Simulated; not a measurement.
# Calculated records

```
! title: The 1T-HfSSe bilayer (AA) under a gate
! method: plane-wave DFT, PBE-D3(BJ), built-in PAW (and 1 further level or step)
! program: unnamed code
! settings of one run: cutoff 420 eV, 48×48×1 k-mesh, Fermi-Dirac occupations, smearing width 0.02585 eV, 2 layers, stack 1T-HfSSe bilayer (AA), gates one, above, added electrons 0, PAW set soft 2, distance from the layer to a gate 5 Å
! cost: 12 runs, 1.6 h in all on 4 threads of Arm Neoverse V1, shared host (the runs of this entry)
! notes: The program’s warnings: xc potential rough in thin density. Spin-orbit coupling is left out, which matters for the bands of elements this heavy.
! gap with uncharged gates: 0.642 eV
! gate voltage at 10×10¹³ holes per cm²: -8.27 V
! gate voltage at 10×10¹³ electrons per cm²: +7.66 V
! total capacitance near 8×10¹³ holes per cm²: 2.01 µF/cm²
CELL_PARAMETERS angstrom
3.66793 0.00000 0.00000
-1.83396 3.17652 0.00000
0.00000 0.00000 48.80047
ATOMIC_POSITIONS crystal
Se 0.66667 0.33333 0.40778
Hf 0.00000 0.00000 0.44133
S 0.33333 0.66667 0.47006
Se 0.66667 0.33333 0.52995
Hf 0.00000 0.00000 0.56342
S 0.33333 0.66667 0.59222
```

[Logs are printed without paths, hosts, clocks, repeated set-up lines and the standing remarks that a program may print on its own settings, such as how far it seeks lower states.]

[Hosts, paths, dates, database ids (printed as entryN), source tags and the programs' standing remarks are cut or masked in the printed files.]

[Maps of the electrostatic potential energy from the program leave out the sawtooth potential of an applied field or a dipole correction, so their vacuum need not be flat; planar profiles and work functions include it.]
